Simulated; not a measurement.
# Cl on Ni(111): change of the work function, part 2 of 4

Wanted: Δφ(θ) for Cl/Ni(111), starting from the fcc site.

Plane-wave DFT, PBE, built-in PAW.

So far, work function, upper face (eV): step 2 (the clean slab) 5.07.

## (3) The covered slab, k-mesh 4×4×1, coverage 0.111 ML

System of this step: Cl/Ni(111). The cell holds 37 atoms: 36 Ni and 1 Cl. Its edges and angles: a = 7.467 Å, b = 7.467 Å, c = 25.894 Å, α = 90.0°, β = 90.0°, γ = 60.0°. Vacuum lies along c.

The clean slab as it ended is repeated in the plane and the adsorbate is set on one face; the cell's size fixes the coverage, and the k-mesh shrinks with it to keep the sampling density about even. Adsorbate and upper layers relax, since the dipole depends on the height.

input.yaml

```yaml
crystal:
  lattice:
    - [7.4670476093, 0.0, 0.0]
    - [3.7335238046, 6.4666529209, 0.0]
    - [0.0, 0.0, 25.8942461607]
  atoms:
    - { symbol: Ni, position: [0.0, 0.0, 0.3475675617], spin: 0.7 }
    - { symbol: Ni, position: [0.1111111111, 0.1111111111, 0.4260511342], spin: 0.72 }
    - { symbol: Ni, position: [0.2222222222, 0.2222222222, 0.5042736981], spin: 0.72 }
    - { symbol: Ni, position: [0.0, 0.0, 0.5817109384], spin: 0.7 }
    - { symbol: Ni, position: [0.0, 0.3333333333, 0.3475675617], spin: 0.7 }
    - { symbol: Ni, position: [0.1111111111, 0.4444444444, 0.4260511342], spin: 0.72 }
    - { symbol: Ni, position: [0.2222222222, 0.5555555556, 0.5042736981], spin: 0.72 }
    - { symbol: Ni, position: [0.0, 0.3333333333, 0.5817109384], spin: 0.7 }
    - { symbol: Ni, position: [0.0, 0.6666666667, 0.3475675617], spin: 0.7 }
    - { symbol: Ni, position: [0.1111111111, 0.7777777778, 0.4260511342], spin: 0.72 }
    - { symbol: Ni, position: [0.2222222222, 0.8888888889, 0.5042736981], spin: 0.72 }
    - { symbol: Ni, position: [0.0, 0.6666666667, 0.5817109384], spin: 0.7 }
    - { symbol: Ni, position: [0.3333333333, 0.0, 0.3475675617], spin: 0.7 }
    - { symbol: Ni, position: [0.4444444444, 0.1111111111, 0.4260511342], spin: 0.72 }
    - { symbol: Ni, position: [0.5555555556, 0.2222222222, 0.5042736981], spin: 0.72 }
    - { symbol: Ni, position: [0.3333333333, 0.0, 0.5817109384], spin: 0.7 }
    - { symbol: Ni, position: [0.3333333333, 0.3333333333, 0.3475675617], spin: 0.7 }
    - { symbol: Ni, position: [0.4444444444, 0.4444444444, 0.4260511342], spin: 0.72 }
    - { symbol: Ni, position: [0.5555555556, 0.5555555556, 0.5042736981], spin: 0.72 }
    - { symbol: Ni, position: [0.3333333333, 0.3333333333, 0.5817109384], spin: 0.7 }
    - { symbol: Ni, position: [0.3333333333, 0.6666666667, 0.3475675617], spin: 0.7 }
    - { symbol: Ni, position: [0.4444444444, 0.7777777778, 0.4260511342], spin: 0.72 }
    - { symbol: Ni, position: [0.5555555556, 0.8888888889, 0.5042736981], spin: 0.72 }
    - { symbol: Ni, position: [0.3333333333, 0.6666666667, 0.5817109384], spin: 0.7 }
    - { symbol: Ni, position: [0.6666666667, 0.0, 0.3475675617], spin: 0.7 }
    - { symbol: Ni, position: [0.7777777778, 0.1111111111, 0.4260511342], spin: 0.72 }
    - { symbol: Ni, position: [0.8888888889, 0.2222222222, 0.5042736981], spin: 0.72 }
    - { symbol: Ni, position: [0.6666666667, 0.0, 0.5817109384], spin: 0.7 }
    - { symbol: Ni, position: [0.6666666667, 0.3333333333, 0.3475675617], spin: 0.7 }
    - { symbol: Ni, position: [0.7777777778, 0.4444444444, 0.4260511342], spin: 0.72 }
    - { symbol: Ni, position: [0.8888888889, 0.5555555556, 0.5042736981], spin: 0.72 }
    - { symbol: Ni, position: [0.6666666667, 0.3333333333, 0.5817109384], spin: 0.7 }
    - { symbol: Ni, position: [0.6666666667, 0.6666666667, 0.3475675617], spin: 0.7 }
    - { symbol: Ni, position: [0.7777777778, 0.7777777778, 0.4260511342], spin: 0.72 }
    - { symbol: Ni, position: [0.8888888889, 0.8888888889, 0.5042736981], spin: 0.72 }
    - { symbol: Ni, position: [0.6666666667, 0.6666666667, 0.5817109384], spin: 0.7 }
    - { symbol: Cl, position: [0.1111111111, 0.1111111111, 0.6524324383] }
magnetization:
  spin_polarized: true
kpoints:
  mp_grid: { grid: [4, 4, 1] }
hamiltonian:
  xc: pbe
scf:
  occupations: { method: fermi_dirac, width: 0.1 }
  convergence: { dr2_threshold: 1.0e-08 }
efield:
  axis: 3
  dipole_correction: true
  ramp_position: 0.97
  ramp_width: 0.06
relax:
  f_tol: 0.02
  max_steps: 60
  constraints:
    - { sites: [0, 1, 4, 5, 8, 9, 12, 13, 16, 17, 20, 21, 24, 25, 28, 29, 32, 33] }
output:
  write_potential: true
  write_density: true
  volumetric_format: npy
```

On the command line:

```sh
$ dft run input.yaml --threads 4 --pin off --max-ram 16384MiB --backend cpu --events-out ev --progress --plain --runs-dir out
```

Numbers of over 12 decimals in the logs are rounded to 6 here.

The program printed:

```text
[...]
Crystal: 37 atoms, lattice volume = 1250.350 Å³
Basis set: ecut = 420 eV, 24399 PW (Γ), exchange–correlation on 100×100×360 points (8 copies of the dense FFT grid, shifted against one another)
Bands: 409, of which v1, the nominal top of the filled ones, is band 328 counted from 1 (327 counted from 0)
Symmetry: 6 space group operations
k-points: 4 of 16 (time reversal used)
[...]
Starting moments: Σ|m| = 25.56 μB on 36 of 37 sites
[...]
SCF iter   1: F=—  HF=-211266.801929 eV  |F-HF|=—  |Δ(HF+E_count)|=         —  Δρ=2.82e-2 (↑1.11e-2 ↓2.82e-2)  dr2=2.90e1  dr2_m=2.36e0  M=27.022 μB ∫|m|=28.508 μB  β_m=1.00  ethr=3.10e-3  p=-0.000 e·Å  D=-3.21e-7 V/Å  ΔV_dip=0.00 eV  dr2_dipole=4.26e-1  V_vac-E_F(+/−)=7.21/7.21 eV  ⟨swp⟩=8.2  Hψ=15529  notcnv=0  defer=337
[...]
SCF iter  19: F=-211300.666493 eV  HF=-211300.666493 eV  |F-HF|=5.01e-9  |Δ(HF+E_count)|=  6.98e-10  Δρ=3.38e-7 (↑1.57e-7 ↓3.38e-7)  dr2=1.75e-9  dr2_m=1.37e-10  M=24.024 μB ∫|m|=27.625 μB  ethr=1.00e-12  p=0.009 e·Å  D=1.24e-3 V/Å  ΔV_dip=-0.03 eV  dr2_dipole=1.51e-11  V_vac-E_F(+/−)=5.05/5.08 eV  ⟨swp⟩=6.0  Hψ=19904  notcnv=0
SCF 1 converged in 19 iterations: F = -211300.666493 eV  dr2 = 1.75e-9
[...]
relax step   1: F+E_penalty+E_count = -211300.66649294 eV  Δ(F+E_penalty+E_count) = +0.000e0 eV  max|allowed force component| = 4.378e-1 eV/Å  Δτ_max = 0.0000 Å  (19 SCF iters, accepted)
[...]
SCF iter  13: F=-211300.706435 eV  HF=-211300.706435 eV  |F-HF|=3.23e-9  |Δ(HF+E_count)|=   1.75e-9  Δρ=3.79e-7 (↑8.86e-8 ↓3.79e-7)  dr2=4.46e-9  dr2_m=3.09e-10  M=24.017 μB ∫|m|=27.617 μB  ethr=1.00e-12  p=0.010 e·Å  D=1.48e-3 V/Å  ΔV_dip=-0.04 eV  dr2_dipole=6.79e-10  V_vac-E_F(+/−)=5.04/5.08 eV  ⟨swp⟩=6.1  Hψ=19842  notcnv=0
SCF 2 converged in 13 iterations: F = -211300.706435 eV  dr2 = 4.46e-9
relax step   2: F+E_penalty+E_count = -211300.70643546 eV  Δ(F+E_penalty+E_count) = -3.994e-2 eV  max|allowed force component| = 2.879e-1 eV/Å  Δτ_max = 0.0198 Å  (13 SCF iters, accepted)
SCF iter   1: F=—  HF=-211300.755025 eV  |F-HF|=—  |Δ(HF+E_count)|=         —  Δρ=1.61e-3 (↑1.10e-3 ↓1.61e-3)  dr2=5.66e-2  dr2_m=7.40e-3  M=24.009 μB ∫|m|=27.602 μB  β_m=1.00  ethr=8.62e-5  p=0.010 e·Å  D=1.48e-3 V/Å  ΔV_dip=-0.04 eV  dr2_dipole=2.99e-3  V_vac-E_F(+/−)=5.04/5.07 eV  ⟨swp⟩=4.6  Hψ=7746  notcnv=0  defer=388
[...]
SCF iter  14: F=-211300.747282 eV  HF=-211300.747282 eV  |F-HF|=8.32e-9  |Δ(HF+E_count)|=   9.43e-9  Δρ=5.58e-7 (↑3.34e-7 ↓5.58e-7)  dr2=7.44e-9  dr2_m=4.00e-10  M=23.983 μB ∫|m|=27.578 μB  ethr=1.27e-12  p=0.018 e·Å  D=2.67e-3 V/Å  ΔV_dip=-0.07 eV  dr2_dipole=4.71e-11  V_vac-E_F(+/−)=5.01/5.08 eV  ⟨swp⟩=6.4  Hψ=20308  notcnv=0
SCF 3 converged in 14 iterations: F = -211300.747282 eV  dr2 = 7.44e-9
relax step   3: F+E_penalty+E_count = -211300.74728237 eV  Δ(F+E_penalty+E_count) = -4.085e-2 eV  max|allowed force component| = 5.247e-2 eV/Å  Δτ_max = 0.0464 Å  (14 SCF iters, accepted)
SCF iter   1: F=—  HF=-211300.748149 eV  |F-HF|=—  |Δ(HF+E_count)|=         —  Δρ=1.38e-4 (↑1.07e-4 ↓1.38e-4)  dr2=5.62e-4  dr2_m=6.07e-5  M=23.974 μB ∫|m|=27.569 μB  β_m=1.00  ethr=7.06e-7  p=0.018 e·Å  D=2.67e-3 V/Å  ΔV_dip=-0.07 eV  dr2_dipole=1.76e-5  V_vac-E_F(+/−)=5.01/5.08 eV  ⟨swp⟩=3.5  Hψ=6554  notcnv=0  defer=390
[...]
SCF iter  11: F=-211300.747652 eV  HF=-211300.747652 eV  |F-HF|=3.35e-9  |Δ(HF+E_count)|=   4.05e-9  Δρ=4.83e-7 (↑1.42e-7 ↓4.83e-7)  dr2=5.02e-9  dr2_m=4.84e-10  M=23.974 μB ∫|m|=27.569 μB  ethr=1.00e-12  p=0.021 e·Å  D=2.97e-3 V/Å  ΔV_dip=-0.08 eV  dr2_dipole=5.68e-10  V_vac-E_F(+/−)=5.00/5.08 eV  ⟨swp⟩=6.1  Hψ=20594  notcnv=0
SCF 4 converged in 11 iterations: F = -211300.747652 eV  dr2 = 5.02e-9
relax step   4: F+E_penalty+E_count = -211300.74765172 eV  Δ(F+E_penalty+E_count) = -3.694e-4 eV  max|allowed force component| = 3.054e-3 eV/Å  Δτ_max = 0.0058 Å  (11 SCF iters, accepted)
NSCF: frozen V_eff on 4 k-points
[...]
SCF converged after 11 iterations
Magnetization: 23.9737 μB (339.4868 up, 315.5132 down)
Absolute magnetization: 27.5967 μB (∫|ρ↑−ρ↓|, with the PAW one-centre terms)
[...]
Per-site moments (μB) at R_I (Å): [(0.696290, 1.026719), (0.718039, 1.023668), (0.726423, 1.017068), (0.636950, 0.942786), (0.696290, 1.026719), (0.722768, 1.019979), (0.711277, 1.011029), (0.636950, 0.942786), (0.707899, 1.026719), (0.722768, 1.019979), (0.726423, 1.017068), (0.741769, 1.010146), (0.696290, 1.026719), (0.722768, 1.019979), (0.711277, 1.011029), (0.636950, 0.942786), (0.698047, 1.026719), (0.717238,  [...]
Free energy (F): -211300.747652 eV
[...]
Internal energy: -211298.634157 eV  (E = F + TS)
E sigma→0 (E₀):  -211299.690904 eV
Entropy (-TS):   -2.113495 eV (-57.121 meV/atom)
Fermi energy:    2.458430 eV
Dipole field:    D = 0.002985 V/Å  (p = 0.020625 e·Å, saw-weighted, corrected)
Work function:   Φ+ = 5.0033 eV   Φ− = 5.0806 eV
[...]
--- Forces (eV/Å), atoms counted from 1 ---
  atom   1  Ni     0.00560318     0.00323500     0.13683448
  atom   2  Ni    -0.00000000     0.00000000    -0.14813105
  atom   3  Ni    -0.00197660    -0.00114119     0.00057294
  atom   4  Ni    -0.00077724    -0.00044874    -0.00144756
  atom   5  Ni     0.00000000    -0.00646999     0.13683448
  atom   6  Ni    -0.03484704     0.01243630    -0.13494185
  atom   7  Ni     0.00090203    -0.00052079     0.00305380
  atom   8  Ni    -0.00000000     0.00089748    -0.00144756
  atom   9  Ni     0.01572021    -0.00907607     0.15532109
  atom  10  Ni    -0.02819367     0.02396027    -0.13494185
  atom  11  Ni    -0.00000000     0.00228239     0.00057294
  atom  12  Ni     0.00131478    -0.00075909    -0.00150094
  atom  13  Ni    -0.00560318     0.00323500     0.13683448
  atom  14  Ni    -0.00665337    -0.03639657    -0.13494185
  atom  15  Ni    -0.00000000     0.00104157     0.00305380
  atom  16  Ni     0.00077724    -0.00044874    -0.00144756
  atom  17  Ni     0.00080832     0.00046668     0.13837692
  atom  18  Ni    -0.00000000     0.00000000    -0.20908557
  atom  19  Ni    -0.00090203    -0.00052079     0.00305380
  atom  20  Ni     0.00025970     0.00014994    -0.00151360
  atom  21  Ni     0.00000000    -0.00093337     0.13837692
  atom  22  Ni     0.02819367     0.02396027    -0.13494185
  atom  23  Ni    -0.00021784     0.00012577    -0.00016298
  atom  24  Ni     0.00000000    -0.00029988    -0.00151360
  atom  25  Ni    -0.00000000     0.01815214     0.15532109
  atom  26  Ni     0.00665337    -0.03639657    -0.13494185
  atom  27  Ni     0.00197660    -0.00114119     0.00057294
  atom  28  Ni    -0.00000000     0.00151817    -0.00150094
  atom  29  Ni    -0.00080832     0.00046668     0.13837692
  atom  30  Ni     0.03484704     0.01243630    -0.13494185
  atom  31  Ni     0.00000000    -0.00025154    -0.00016298
  atom  32  Ni    -0.00025970     0.00014994    -0.00151360
  atom  33  Ni    -0.01572021    -0.00907607     0.15532109
  atom  34  Ni    -0.00000000     0.00000000    -0.11889049
  atom  35  Ni     0.00021784     0.00012577    -0.00016298
  atom  36  Ni    -0.00131478    -0.00075909    -0.00150094
  atom  37  Cl     0.00000000    -0.00000000    -0.00288003
  max |Σ_I F_I| component: 3.57e-5 eV/Å
--- Band table (eV; the first three rows and the last of 8) ---
  k-point 0 ↑: bands = [... 324 lower, 1.6668, 1.6689, 1.6856, 1.6939, 1.6943, 1.6943, 1.6959, 1.6959, ... 77 higher]
  k-point 1 ↑: bands = [... 324 lower, 1.7669, 1.7727, 1.7776, 1.8120, 1.8130, 1.8212, 1.8313, 1.8319, ... 77 higher]
  k-point 2 ↑: bands = [... 324 lower, 1.8219, 1.8269, 1.8365, 1.8388, 1.8507, 1.8907, 1.8936, 1.9010, ... 77 higher]
  k-point 3 ↓: bands = [... 324 lower, 2.6224, 2.6637, 2.6747, 2.6773, 2.6933, 2.7048, 2.7328, 2.7600, ... 77 higher]
--- Relaxed structure (4 steps of the walk, 4 accepted, 0 SCFs on fresh bases) ---
  F+E_penalty+E_count = -211300.74765172 eV   max|allowed force component| = 3.054e-3 eV/Å
  atoms:
    - { symbol: Ni, position: [1.1111113280699718e-11, 1.111111328069972e-11, 0.3475675617] }
    - { symbol: Ni, position: [0.111111, 0.111111, 0.426051] }
    - { symbol: Ni, position: [0.221700, 0.221700, 0.504369] }
    - { symbol: Ni, position: [-0.00355567, -0.00355567, 0.583726] }
    - { symbol: Ni, position: [1.1111084274872951e-11, 0.333333, 0.3475675617] }
    - { symbol: Ni, position: [0.111111, 0.444444, 0.426051] }
    - { symbol: Ni, position: [0.221765, 0.555784, 0.503801] }
    - { symbol: Ni, position: [-0.00355567, 0.340445, 0.583726] }
    - { symbol: Ni, position: [-2.2222224060897133e-11, 0.666667, 0.3475675617] }
    - { symbol: Ni, position: [0.111111, 0.777778, 0.426051] }
    - { symbol: Ni, position: [0.221700, 0.889933, 0.504369] }
    - { symbol: Ni, position: [-0.000287231, 0.666810, 0.581211] }
    - { symbol: Ni, position: [0.333333, 1.111111328069972e-11, 0.3475675617] }
    - { symbol: Ni, position: [0.444444, 0.111111, 0.426051] }
    - { symbol: Ni, position: [0.555784, 0.221765, 0.503801] }
    - { symbol: Ni, position: [0.340445, -0.00355567, 0.583726] }
    - { symbol: Ni, position: [0.333333, 0.333333, 0.3475675617] }
    - { symbol: Ni, position: [0.444444, 0.444444, 0.426051] }
    - { symbol: Ni, position: [0.555784, 0.555784, 0.503801] }
    - { symbol: Ni, position: [0.335395, 0.335395, 0.580802] }
    - { symbol: Ni, position: [0.333333, 0.666667, 0.3475675617] }
    - { symbol: Ni, position: [0.444444, 0.777778, 0.426051] }
    - { symbol: Ni, position: [0.553223, 0.890055, 0.504823] }
    - { symbol: Ni, position: [0.335395, 0.662544, 0.580802] }
    - { symbol: Ni, position: [0.666667, -2.22222043069289e-11, 0.3475675617] }
    - { symbol: Ni, position: [0.777778, 0.111111, 0.426051] }
    - { symbol: Ni, position: [0.889933, 0.221700, 0.504369] }
    - { symbol: Ni, position: [0.666810, -0.000287231, 0.581211] }
    - { symbol: Ni, position: [0.666667, 0.333333, 0.3475675617] }
    - { symbol: Ni, position: [0.777778, 0.444444, 0.426051] }
    - { symbol: Ni, position: [0.890055, 0.553223, 0.504823] }
    - { symbol: Ni, position: [0.662544, 0.335395, 0.580802] }
    - { symbol: Ni, position: [0.666667, 0.666667, 0.3475675617] }
    - { symbol: Ni, position: [0.777778, 0.777778, 0.426051] }
    - { symbol: Ni, position: [0.890055, 0.890055, 0.504823] }
    - { symbol: Ni, position: [0.666810, 0.666810, 0.581211] }
    - { symbol: Cl, position: [0.111111, 0.111111, 0.650886] }
```

Run time: 21 min. Hardware: 4 threads of Arm Neoverse V1, shared host; peak memory 9.9 GiB; 80 min of CPU time.

Step by step:

```tsv
step	energy less that of the first step (eV)	largest force component (eV/Å)
1	0.0000	0.4378
2	-0.0399	0.2879
3	-0.0808	0.0525
4	-0.0812	0.0031
```

The run keeps the 6 symmetry operations that it works with, so distortions that break them were not tested.

The atoms that moved most (Å):

```tsv
atom	dx	dy	dz	length
Ni4	-0.040	-0.023	0.052	0.070
Ni16	0.040	-0.023	0.052	0.070
Ni8	0.000	0.046	0.052	0.070
Cl37	0.000	0.000	-0.040	0.040
Ni24	0.000	-0.027	-0.024	0.036
Ni32	-0.023	0.013	-0.024	0.036
Ni20	0.023	0.013	-0.024	0.036
Ni35	0.013	0.008	0.014	0.021
```

Final coordinates:

```xyz
37
Lattice="7.4670 0.0000 0.0000 3.7335 6.4667 0.0000 0.0000 0.0000 25.8942" Properties=species:S:1:pos:R:3
Ni    0.0000    0.0000    9.0000
Ni    1.2445    0.7185   11.0323
Ni    2.4832    1.4337   13.0603
Ni   -0.0398   -0.0230   15.1151
Ni    1.2445    2.1556    9.0000
Ni    2.4890    2.8741   11.0323
Ni    3.7310    3.5941   13.0456
Ni    1.2445    2.2015   15.1151
Ni    2.4890    4.3111    9.0000
Ni    3.7335    5.0296   11.0323
Ni    4.9780    5.7549   13.0603
Ni    2.4874    4.3120   15.0500
Ni    2.4890    0.0000    9.0000
Ni    3.7335    0.7185   11.0323
Ni    4.9780    1.4341   13.0456
Ni    2.5288   -0.0230   15.1151
Ni    3.7335    2.1556    9.0000
Ni    4.9780    2.8741   11.0323
Ni    6.2251    3.5941   13.0456
Ni    3.7566    2.1689   15.0394
Ni    4.9780    4.3111    9.0000
Ni    6.2225    5.0296   11.0323
Ni    7.4540    5.7557   13.0720
Ni    4.9780    4.2844   15.0394
Ni    4.9780    0.0000    9.0000
Ni    6.2225    0.7185   11.0323
Ni    7.4729    1.4337   13.0603
Ni    4.9780   -0.0019   15.0500
Ni    6.2225    2.1556    9.0000
Ni    7.4670    2.8741   11.0323
Ni    8.7116    3.5775   13.0720
Ni    6.1995    2.1689   15.0394
Ni    7.4670    4.3111    9.0000
Ni    8.7116    5.0296   11.0323
Ni    9.9691    5.7557   13.0720
Ni    7.4687    4.3120   15.0500
Cl    1.2445    0.7185   16.8542
```

Numbers from this step:

| Item | Value |
| --- | --- |
| energy at zero smearing | -211299.6909 eV |
| total moment | 23.97 μB |
| work function, upper face | 5.003 eV |
| work function, lower face | 5.081 eV |
| dipole along the normal | 0.02062 e·Å |
| step between the vacuum levels | -0.07732 eV |

Running mean over 2.032 Å of the planar mean; the ramp of the sawtooth is left out. Table of electron's electrostatic potential energy less the Fermi level by z:

```tsv
z (Å)	electron's electrostatic potential energy less the Fermi level (eV)
4	5.08
5	5.08
6	5.03
7	4.39
8	-3.18
9	-10.0
10	-10.3
11	-10.4
12	-10.5
13	-10.4
14	-10.6
15	-10.3
16	-5.04
17	2.77
18	4.34
19	4.97
20	5.00
21	5.00
22	5.00
```

Site moment by element, in μB:

```tsv
element	atoms	mean	spread (r.m.s.)	least	largest
Ni	36	0.706	0.026	0.637	0.742
Cl	1	0.057	0.000	0.057	0.057
```

The atoms farthest from the mean of their element:

```tsv
atom	x, y, z (Å)	site moment (μB)
Ni4	-0.04, -0.02, 15.12	0.637
Ni16	2.53, -0.02, 15.12	0.637
Ni8	1.24, 2.20, 15.12	0.637
Ni34	8.71, 5.03, 11.03	0.665
Ni36	7.47, 4.31, 15.05	0.742
Ni28	4.98, 0.00, 15.05	0.742
Ni12	2.49, 4.31, 15.05	0.742
Ni27	7.47, 1.43, 13.06	0.726
```

The relaxation took 4 steps and lowered the energy by 0.081 eV; the largest force on the free atoms ends at 0.0031 eV/Å.

The covered face has 5.00 eV, -0.07 eV against the clean one; the bare back face has moved by -0.00 eV, a measure of how thin the slab is.

(Continued in part 3 of 4.)

[Logs are printed without paths, hosts, clocks, repeated set-up lines and the standing remarks that a program may print on its own settings, such as how far it seeks lower states.]

[Hosts, paths, dates, database ids (printed as entryN), source tags and the programs' standing remarks are cut or masked in the printed files.]

[Maps of the electrostatic potential energy from the program leave out the sawtooth potential of an applied field or a dipole correction, so their vacuum need not be flat; planar profiles and work functions include it.]
